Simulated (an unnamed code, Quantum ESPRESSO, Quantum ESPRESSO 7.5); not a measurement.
**2H-WSSe, 1 layer: biaxial strain by an ASE script**

How do the band edges of 2H-WSSe, 1 layer move against the vacuum when the sheet is stretched?

Program: Quantum ESPRESSO 7.5. Level of theory: plane-wave DFT, PBE, GBRV ultrasoft pseudopotentials (geometry by the unnamed code with PAW datasets; geometry under PBE). Results are calculated unless marked as measured.

### 1. The starting structure

The cell holds 3 atoms: 1 Se, 1 W and 1 S. Its edges and angles: a = 3.250 Å, b = 3.250 Å, c = 18.605 Å, α = 90.0°, β = 90.0°, γ = 120.0°. It derives from WSSe. Vacuum lies along c.

This sheet is a model structure: its symmetry is held, and its stability is not tested here.

### 2. Relaxation with the unnamed code

A relaxation in the unnamed code fixes the structure of this slab for the runs on it.

Contents of input.yaml:

```yaml
crystal:
  lattice:
    - [3.25, 0.0, 0.0]
    - [-1.625, 2.8145825623, 0.0]
    - [0.0, 0.0, 18.6048128084]
  atoms:
    - { symbol: Se, position: [0.3333333333, 0.6666666667, 0.4031214975] }
    - { symbol: W, position: [0.0, 0.0, 0.5058218017] }
    - { symbol: S, position: [0.3333333333, 0.6666666667, 0.5968785025] }
kpoints:
  mp_grid: { grid: [12, 12, 1] }
hamiltonian:
  xc: pbe
scf:
  occupations: { method: fermi_dirac, width: 0.05 }
  convergence: { dr2_threshold: 1.0e-08 }
efield:
  axis: 3
  dipole_correction: true
  ramp_position: 0.97
  ramp_width: 0.04
relax:
  f_tol: 0.01
  cell: { fix: [c, alpha, beta] }
output:
  write_potential: true
  write_density: true
  volumetric_format: npy
```

Started as:

```sh
> dft run input.yaml --threads 2 --pin off --max-ram 4096MiB --backend cpu --events-out ev --progress --plain --runs-dir out
```

Numbers of over 12 decimals in the logs are rounded to 6 here.

The program printed:

```text
Warning: relax.cell: scf.convergence.dr2_threshold = 1e-8 eV is looser than the 3e-10 eV advised for a relaxation that steers and ends on the stress (1e-10 eV for each atom of the cell: 3). What an SCF threshold leaves in a stress goes as its square root, and in the free energy as the threshold itself, and one threshold admits the most on a small cell: [figures from the program's tests cut] Set scf.convergence.dr2_threshold to 3e-10 eV or tighter. The threshold is an SCF's pass mark: one that does not reach it within its budget of iterations ends unconverged, or closes short of it on a stop that the run arms, and scf.convergence.dr2_threshold's page says what that costs each kind of run
Engine: dft, aarch64-unknown-linux-gnu
Pseudopotentials: kind: paw
Pseudopotential: Se, paw, valence charge 16, recommended cutoff 420 eV (normal), Se.paw
Pseudopotential: W, paw, valence charge 14, recommended cutoff 420 eV (normal), W.paw
Pseudopotential: S, paw, valence charge 6, recommended cutoff 420 eV (normal), S.paw
Functional definition: PBE
  parameter kappa = 0.804
  parameter beta = 0.066725
  exchange = pbe_x(kappa = kappa, mu = beta*pi^2/3)
  correlation = pbe_c(beta = beta)
Crystal: 3 atoms, lattice volume = 170.186 Å³
Basis set: ecut = 420 eV, 3363 PW (Γ), exchange–correlation on 48×48×250 points (8 copies of the dense FFT grid, shifted against one another)
Bands: 22, of which v1, the nominal top of the filled ones, is band 18 counted from 1 (17 counted from 0)
Symmetry: 6 space group operations
Space group: P3m1 (ITA 156), of the structure as read, at distance tolerance 5.5e-5 Å
k-points: 19 of 144 (time reversal used)
Non-local potential: Se, projectors of the file, l = 0: 2, l = 1: 2, l = 2: 3, l = 3: 1
Non-local potential: W, projectors of the file, l = 0: 3, l = 1: 2, l = 2: 2, l = 3: 1
Non-local potential: S, projectors of the file, l = 0: 2, l = 1: 2, l = 2: 2
PAW form: soft (Blöchl's): semilocal exchange-correlation on the pseudo side does not see the compensation charge
PAW one-centre angular grid: Se, 590 points (default); XC on 64 Gauss nodes
PAW one-centre angular grid: W, 590 points (default); XC on 64 Gauss nodes
PAW one-centre angular grid: S, 110 points (default); XC on 64 Gauss nodes
Initial density: superposition of atomic densities (neutral atoms: chi_scale 0, normalization atom), corrected by the library's trained network
Initial wavefunctions: pseudopotential atomic-orbital guess
Functional: x = pbe(κ = 0.804, μ = 0.219515), c = pbe(β = 0.066725)
SCF iter   1: F=—  HF=-16757.543464 eV  |F-HF|=—  |Δ(HF+E_count)|=         —  Δρ=4.09e-3  dr2=1.69e-1  ethr=1.77e-3  p=-0.060 e·Å  D=-6.42e-2 V/Å  ΔV_dip=1.20 eV  dr2_dipole=5.23e-2  V_vac-E_F(+/−)=5.36/4.16 eV  ⟨swp⟩=8.7  Hψ=2265  notcnv=0
efield: sawtooth ramp at fractional position 0.9700 (set: `efield.ramp_position`, or a place that a band, a saddle search or an elastic batch's reference lends), width 0.0400; the density the first Hamiltonian is built on has a dipole p = -0.060 e·Å; the dipole correction subtracts the counter field D = -6.42e-2 V/Å, which shifts the + side's vacuum level by +1.20 eV against the − side's; the planar-averaged density in the ramp window peaks in size at 5.0e-5 e/Å³
preconditioner: auto → none  [insulator: Δε(μ)=1.224 eV  Ē_g=7.748 eV  σ=0.050 eV  W_gap=1.00  n_scr=12 (ndim 8)  ℏωp=12.1 eV  f_vac=0.621  D(μ)=0.00/eV (n_scr^D=0)  ε∞_Penn≈3.4]
SCF iter   2: F=—  HF=-16758.069066 eV  |F-HF|=—  |Δ(HF+E_count)|=   5.26e-1  Δρ=1.75e-2  dr2=5.81e0  ethr=4.71e-4  p=0.096 e·Å  D=1.03e-1 V/Å  ΔV_dip=-1.91 eV  dr2_dipole=1.88e0  V_vac-E_F(+/−)=3.91/5.82 eV  ⟨swp⟩=4.6  Hψ=1047  notcnv=0  recentre
SCF iter   3: F=—  HF=-16757.531870 eV  |F-HF|=—  |Δ(HF+E_count)|=   5.37e-1  Δρ=2.23e-3  dr2=9.16e-3  ethr=4.71e-4  p=-0.042 e·Å  D=-4.51e-2 V/Å  ΔV_dip=0.84 eV  dr2_dipole=1.80e-3  V_vac-E_F(+/−)=5.15/4.31 eV  ⟨swp⟩=3.9  Hψ=888  notcnv=0
SCF iter   4: F=—  HF=-16757.537007 eV  |F-HF|=—  |Δ(HF+E_count)|=   5.14e-3  Δρ=1.52e-3  dr2=1.08e-2  ethr=2.54e-5  p=-0.041 e·Å  D=-4.33e-2 V/Å  ΔV_dip=0.81 eV  dr2_dipole=1.99e-4  V_vac-E_F(+/−)=5.12/4.32 eV  ⟨swp⟩=2.0  Hψ=768  notcnv=0
SCF iter   5: F=—  HF=-16757.536350 eV  |F-HF|=—  |Δ(HF+E_count)|=   6.56e-4  Δρ=4.53e-4  dr2=1.73e-3  ethr=2.54e-5  p=-0.038 e·Å  D=-4.07e-2 V/Å  ΔV_dip=0.76 eV  dr2_dipole=3.00e-5  V_vac-E_F(+/−)=5.01/4.25 eV  ⟨swp⟩=2.0  Hψ=538  notcnv=0
SCF iter   6: F=—  HF=-16757.536022 eV  |F-HF|=—  |Δ(HF+E_count)|=   3.28e-4  Δρ=2.80e-4  dr2=1.71e-4  ethr=4.80e-6  p=-0.039 e·Å  D=-4.14e-2 V/Å  ΔV_dip=0.77 eV  dr2_dipole=5.76e-7  V_vac-E_F(+/−)=5.05/4.28 eV  ⟨swp⟩=2.0  Hψ=541  notcnv=0
SCF iter   7: F=—  HF=-16757.535987 eV  |F-HF|=—  |Δ(HF+E_count)|=   3.55e-5  Δρ=4.93e-5  dr2=5.86e-6  ethr=4.76e-7  p=-0.039 e·Å  D=-4.16e-2 V/Å  ΔV_dip=0.77 eV  dr2_dipole=2.41e-9  V_vac-E_F(+/−)=5.06/4.28 eV  ⟨swp⟩=2.9  Hψ=806  notcnv=0
SCF iter   8: F=—  HF=-16757.535861 eV  |F-HF|=—  |Δ(HF+E_count)|=   1.26e-4  Δρ=1.20e-5  dr2=1.33e-7  ethr=1.63e-8  p=-0.039 e·Å  D=-4.15e-2 V/Å  ΔV_dip=0.77 eV  dr2_dipole=2.50e-9  V_vac-E_F(+/−)=5.06/4.29 eV  ⟨swp⟩=2.0  Hψ=741  notcnv=0
SCF iter   9: F=—  HF=-16757.535861 eV  |F-HF|=—  |Δ(HF+E_count)|=   7.33e-8  Δρ=3.07e-6  dr2=3.62e-8  ethr=3.69e-10  p=-0.039 e·Å  D=-4.15e-2 V/Å  ΔV_dip=0.77 eV  dr2_dipole=2.26e-9  V_vac-E_F(+/−)=5.06/4.29 eV  ⟨swp⟩=3.7  Hψ=897  notcnv=0
SCF iter  10: F=-16757.535861 eV  HF=-16757.535861 eV  |F-HF|=2.73e-9  |Δ(HF+E_count)|=   7.68e-9  Δρ=7.52e-7  dr2=7.62e-10  ethr=2.78e-11  p=-0.039 e·Å  D=-4.15e-2 V/Å  ΔV_dip=0.77 eV  dr2_dipole=2.06e-12  V_vac-E_F(+/−)=5.06/4.29 eV  ⟨swp⟩=10.7  Hψ=2903  notcnv=0
SCF 1 converged in 10 iterations: F = -16757.535861 eV  dr2 = 7.62e-10
  greatest PAW one-centre occupation: 1.000 electrons in one spin orbital (limit 2), on the Se atom at site 0 (counted from 0), in its partial waves of l = 2
relax step   1: F+E_penalty+E_count = -16757.53586092 eV  Δ(F+E_penalty+E_count) = +0.000e0 eV  max|allowed force component| = 2.589e0 eV/Å  Δτ_max = 0.0000 Å  P = -4.563 GPa  Ω = 170.186 Å³  fix = [c, alpha, beta]  reactions: c -8.504 GPa  (10 SCF iters, accepted)
Crystal: 3 atoms, lattice volume = 168.873 Å³
Basis set: ecut = 420 eV, 3351 PW (Γ), exchange–correlation on 48×48×250 points (8 copies of the dense FFT grid, shifted against one another)
Initial density: handed on by an earlier stage of this run
Initial wavefunctions: those handed on with the density
[...]
SCF iter   8: F=—  HF=-16758.016447 eV  |F-HF|=—  |Δ(HF+E_count)|=   3.92e-8  Δρ=3.92e-6  dr2=3.41e-8  ethr=9.64e-10  p=-0.038 e·Å  D=-3.96e-2 V/Å  ΔV_dip=0.74 eV  dr2_dipole=5.38e-9  V_vac-E_F(+/−)=4.96/4.22 eV  ⟨swp⟩=1.9  Hψ=463  notcnv=0
SCF iter   9: F=-16758.016447 eV  HF=-16758.016447 eV  |F-HF|=9.93e-10  |Δ(HF+E_count)|=   4.31e-9  Δρ=8.60e-7  dr2=1.39e-9  ethr=2.78e-11  p=-0.038 e·Å  D=-3.96e-2 V/Å  ΔV_dip=0.74 eV  dr2_dipole=1.21e-10  V_vac-E_F(+/−)=4.96/4.22 eV  ⟨swp⟩=10.4  Hψ=2877  notcnv=0
SCF 3 converged in 9 iterations: F = -16758.016447 eV  dr2 = 1.39e-9
relax step   3: F+E_penalty+E_count = -16758.01644730 eV  Δ(F+E_penalty+E_count) = -1.550e-2 eV  max|allowed force component| = 1.278e-1 eV/Å  Δτ_max = 0.0224 Å  P = -0.352 GPa  Ω = 171.739 Å³  energy of the carried Pulay correction = -7.940e-5 eV  fix = [c, alpha, beta]  reactions: c -0.251 GPa  (9 SCF iters, accepted)
[...]
relax step   4: F+E_penalty+E_count = -16758.01826665 eV  Δ(F+E_penalty+E_count) = -1.819e-3 eV  max|allowed force component| = 3.466e-2 eV/Å  Δτ_max = 0.0019 Å  P = +0.015 GPa  Ω = 170.253 Å³  energy of the carried Pulay correction = -3.479e-6 eV  fix = [c, alpha, beta]  reactions: c -0.034 GPa  (7 SCF iters, accepted)
[...]
relax step   5: F+E_penalty+E_count = -16758.01831463 eV  Δ(F+E_penalty+E_count) = -4.798e-5 eV  max|allowed force component| = 1.887e-3 eV/Å  Δτ_max = 0.0015 Å  P = -0.002 GPa  Ω = 170.444 Å³  energy of the carried Pulay correction = -1.324e-5 eV  fix = [c, alpha, beta]  reactions: c -0.007 GPa  (6 SCF iters, accepted)
Initial wavefunctions: pseudopotential atomic-orbital guess (no wavefunctions were taken with the density)
iter 1 solved again at ethr=1.60e-7 eV; its pass at ethr=3.10e-3 eV (dr2=5.76e-5 eV) is discarded
SCF iter   1: F=—  HF=-16758.017948 eV  |F-HF|=—  |Δ(HF+E_count)|=         —  Δρ=4.81e-5  dr2=8.70e-8  ethr=1.60e-7  p=-0.037 e·Å  D=-3.95e-2 V/Å  ΔV_dip=0.73 eV  dr2_dipole=1.13e-11  V_vac-E_F(+/−)=4.94/4.20 eV  ⟨swp⟩=4.2  Hψ=3691  notcnv=0
efield: sawtooth ramp at fractional position 0.9700 (set: `efield.ramp_position`, or a place that a band, a saddle search or an elastic batch's reference lends), width 0.0400; the density the first Hamiltonian is built on has a dipole p = -0.037 e·Å; the dipole correction subtracts the counter field D = -3.95e-2 V/Å, which shifts the + side's vacuum level by +0.73 eV against the − side's; the planar-averaged density in the ramp window peaks in size at 8.3e-6 e/Å³
preconditioner: auto → none  [insulator: Δε(μ)=1.697 eV  Ē_g=8.430 eV  σ=0.050 eV  W_gap=1.00  n_scr=12 (ndim 8)  ℏωp=12.1 eV  f_vac=0.641  D(μ)=0.00/eV (n_scr^D=0)  ε∞_Penn≈3.0]
SCF iter   2: F=—  HF=-16758.018142 eV  |F-HF|=—  |Δ(HF+E_count)|=   1.94e-4  Δρ=2.41e-5  dr2=3.02e-8  ethr=2.42e-10  p=-0.037 e·Å  D=-3.95e-2 V/Å  ΔV_dip=0.74 eV  dr2_dipole=1.68e-9  V_vac-E_F(+/−)=4.94/4.20 eV  ⟨swp⟩=3.6  Hψ=947  notcnv=0
SCF iter   3: F=—  HF=-16758.018310 eV  |F-HF|=—  |Δ(HF+E_count)|=   1.68e-4  Δρ=7.68e-6  dr2=4.36e-7  ethr=8.38e-11  p=-0.037 e·Å  D=-3.95e-2 V/Å  ΔV_dip=0.73 eV  dr2_dipole=1.20e-7  V_vac-E_F(+/−)=4.94/4.20 eV  ⟨swp⟩=3.6  Hψ=822  notcnv=0  recentre
SCF iter   4: F=—  HF=-16758.018328 eV  |F-HF|=—  |Δ(HF+E_count)|=   1.84e-5  Δρ=1.94e-6  dr2=2.30e-8  ethr=8.38e-11  p=-0.037 e·Å  D=-3.95e-2 V/Å  ΔV_dip=0.74 eV  dr2_dipole=5.85e-9  V_vac-E_F(+/−)=4.94/4.20 eV  ⟨swp⟩=3.4  Hψ=723  notcnv=0
SCF iter   5: F=-16758.018332 eV  HF=-16758.018331 eV  |F-HF|=1.96e-7  |Δ(HF+E_count)|=   2.92e-6  Δρ=3.82e-7  dr2=1.22e-9  ethr=2.78e-11  p=-0.037 e·Å  D=-3.95e-2 V/Å  ΔV_dip=0.73 eV  dr2_dipole=9.15e-11  V_vac-E_F(+/−)=4.94/4.20 eV  ⟨swp⟩=9.6  Hψ=3001  notcnv=0
SCF 6 converged in 5 iterations: F = -16758.018332 eV  dr2 = 1.22e-9
relax step   6: F+E_penalty+E_count = -16758.01833154 eV  Δ(F+E_penalty+E_count) = -1.691e-5 eV  max|allowed force component| = 1.908e-3 eV/Å  Δτ_max = 0.0000 Å  P = -0.001 GPa  Ω = 170.444 Å³  fix = [c, alpha, beta]  reactions: c -0.006 GPa  stress off target by 1.85e-3 GPa on what of the cell is left free  SCF on the basis re-selected at this cell (its energy is not comparable with the rows above)  (5 SCF iters)
basis re-selected at this cell: Δ(F+E_penalty+E_count) = -1.691e-5 eV, ΔP = +0.001 GPa vs the last step (what re-selecting the basis moved, of the pressure what is left beyond the Pulay correction that the steps carried, after the strain that the cell walked since its last selection, with what the two solves' SCF thresholds leave and, on support functions, any second-order correction that the steps lacked; it is no m [...]
WARN: The input density's exchange-correlation potential varies sharply where the density is thin. Do not read a vacuum level from v_tot or v_xc, or from such a field of the output density. On a cell that repeats whose density bears no net charge and no dipole along the vacuum's axis use v_es (v_loc + v_h of the components); under efield.dipole_correction with no amplitude use v_es + v_field, which holds any external [...]
SCF converged after 5 iterations
Free energy (F): -16758.018332 eV
Harris-Foulkes:  -16758.018331 eV  (|F-HF|=1.96e-7)
Internal energy: -16758.018332 eV  (E = F + TS)
E sigma→0 (E₀):  -16758.018332 eV
Fermi energy:    1.231521 eV
Dipole field:    D = -0.039514 V/Å  (p = -0.037219 e·Å, saw-weighted, corrected)
Work function:   Φ+ = 4.9386 eV   Φ− = 4.2034 eV
Levels:          The Fermi level and band energies are counted from a zero that moves with the ramp; work functions are not
--- Per-component energies (eV) ---
  E_band       = -933.410331
  E_kinetic    = 676.310048
  E_local      = -26035.614946  (includes V_loc(G=0)·N_el)
  E_nonlocal   = -566.417577
  E_hartree    = 12664.490340
  E_xc         = -468.644947
  E_vxc        = -424.946268  (∫ρ·V_xc dr)
  E_paw        = -11074.239900  (= ΣΔE_a)
  E_vpaw       = 88.591354  (= ΣTr[D̂ρ^β])
  E_aug_tail   = -0.000667  (compensation charges beyond the density's cutoff)
  E_efield     = 0.000735  (sawtooth field / dipole correction)
  E_vefield    = -0.317641  (∫n·V_field dr)
  E_ewald      = 8046.098582
  E_smearing   = -0.000000  (= −TS)
  E_closure    = 0.000000  (closes the sum)
  Σ components = -16758.018332   (vs F -16758.018332, Δ=0.00e0)
--- Forces (eV/Å), atoms counted from 1 ---
  atom   1  Se     0.00000000    -0.00000000     0.00190758
  atom   2  W      0.00000000     0.00000000    -0.00007228
  atom   3  S      0.00000000    -0.00000000    -0.00183580
  max |Σ_I F_I| component: 5.02e-7 eV/Å
--- Stress (GPa, compression-positive) ---
        0.001854       0.000000       0.000000
        0.000000       0.001854       0.000000
       -0.000000       0.000000      -0.005748
  P = ⅓ Tr σ = -0.0007 GPa (-0.007 kbar)
--- Band table (eV; the first three rows and the last of 19) ---
  k-point 0: bands = [... 14 lower, -1.8239, -0.8928, -0.8928, 0.3196, 3.2817, 3.2817, 3.5156, 3.5156]
  k-point 1: bands = [... 14 lower, -1.9916, -1.0412, -0.8997, 0.2739, 3.0907, 3.1781, 3.3391, 3.5306]
  k-point 2: bands = [... 14 lower, -2.0833, -1.3020, -1.0341, 0.0385, 2.5657, 3.0966, 3.1313, 3.9438]
  k-point 18: bands = [... 14 lower, -3.4008, -2.8540, -1.9297, 0.3779, 2.0746, 3.4816, 4.1236, 5.5549]
--- Relaxed structure (5 steps of the walk, 5 accepted, 1 SCFs on fresh bases) ---
  F+E_penalty+E_count = -16758.01833154 eV   max|allowed force component| = 1.908e-3 eV/Å   (the final SCF, on the basis selected at the relaxed cell)
  cell:  # Å, volume = 170.4437 Å³
    - [3.252464, 0, 0]
    - [-1.626232, 2.816716, 0]
    - [0, 0, 18.6048128084]
  atoms:
    - { symbol: Se, position: [0.333333, 0.666667, 0.413024] }
    - { symbol: W, position: [0, -3.700743415524895e-17, 0.505093] }
    - { symbol: S, position: [0.333333, 0.666667, 0.587704] }
```

Wall time 41 s (2 threads of Arm Neoverse N1, shared host); peak memory 0.43 GiB.

The steps of the relaxation:

| step | energy less that of the first step (eV) | largest force component (eV/Å) | pressure (GPa) | volume (Å³) |
| --- | --- | --- | --- | --- |
| 1 | 0.0000 | 2.5886 | -4.56 | 170.19 |
| 2 | -0.4651 | 0.9144 | 0.63 | 168.87 |
| 3 | -0.4806 | 0.1278 | -0.35 | 171.74 |
| 4 | -0.4824 | 0.0347 | 0.01 | 170.25 |
| 5 | -0.4825 | 0.0019 | 0.00 | 170.44 |
| 6* | -0.4825 | 0.0019 | 0.00 | 170.44 |

Relaxation steps marked * repeat the geometry before them on a plane-wave basis chosen anew for their cell, so energy and pressure can jump there.

Forces are held to the 6 operations that the run works with; a distortion that breaks them can't arise in this run.

| cell as run | before | after | change |
| --- | --- | --- | --- |
| a (Å) | 3.250 | 3.252 | +0.1 % |
| b (Å) | 3.250 | 3.252 | +0.1 % |

The atoms that moved most (Å, along periodic axes as changes of fractional coordinates times the final cell, across vacuum about the mean position):

| atom | dx | dy | dz | length |
| --- | --- | --- | --- | --- |
| Se1 | 0.000 | 0.000 | 0.184 | 0.184 |
| S3 | 0.000 | 0.000 | -0.171 | 0.171 |
| W2 | 0.000 | 0.000 | -0.014 | 0.014 |

The relaxed structure:

```cif
data_structure
_symmetry_space_group_name_H-M 'P 1'
_symmetry_Int_Tables_number 1
_cell_length_a 3.2525
_cell_length_b 3.2525
_cell_length_c 18.6048
_cell_angle_alpha 90.000
_cell_angle_beta 90.000
_cell_angle_gamma 120.000
_cell_volume 170.44
loop_
_atom_site_label
_atom_site_type_symbol
_atom_site_fract_x
_atom_site_fract_y
_atom_site_fract_z
_atom_site_occupancy
Se1 Se 0.33333 0.66667 0.41302 1
W2 W 0.00000 0.00000 0.50509 1
S3 S 0.33333 0.66667 0.58770 1
```

Read from the output:

| Quantity | Value |
| --- | --- |
| free energy | -16758.0183 eV |
| Fermi energy | 1.232 eV |
| gap by band count | 1.697 eV |
| symmetry operations | 6 |
| dipole along the normal | -0.03722 e·Å |
| vacuum level at the upper face over a Fermi level inside the gap | 4.939 eV |
| vacuum level at the lower face over a Fermi level inside the gap | 4.203 eV |

(Continued in part 2 of 2.)

[Logs are printed without paths, hosts, clocks, repeated set-up lines and the standing remarks that a program may print on its own settings, such as how far it seeks lower states.]

[Hosts, paths, dates, database ids (printed as entryN), source tags and the programs' standing remarks are cut or masked in the printed files.]

[Maps of the electrostatic potential energy from the unnamed code leave out the sawtooth potential of an applied field or a dipole correction, so their vacuum need not be flat; planar profiles and work functions include it.]
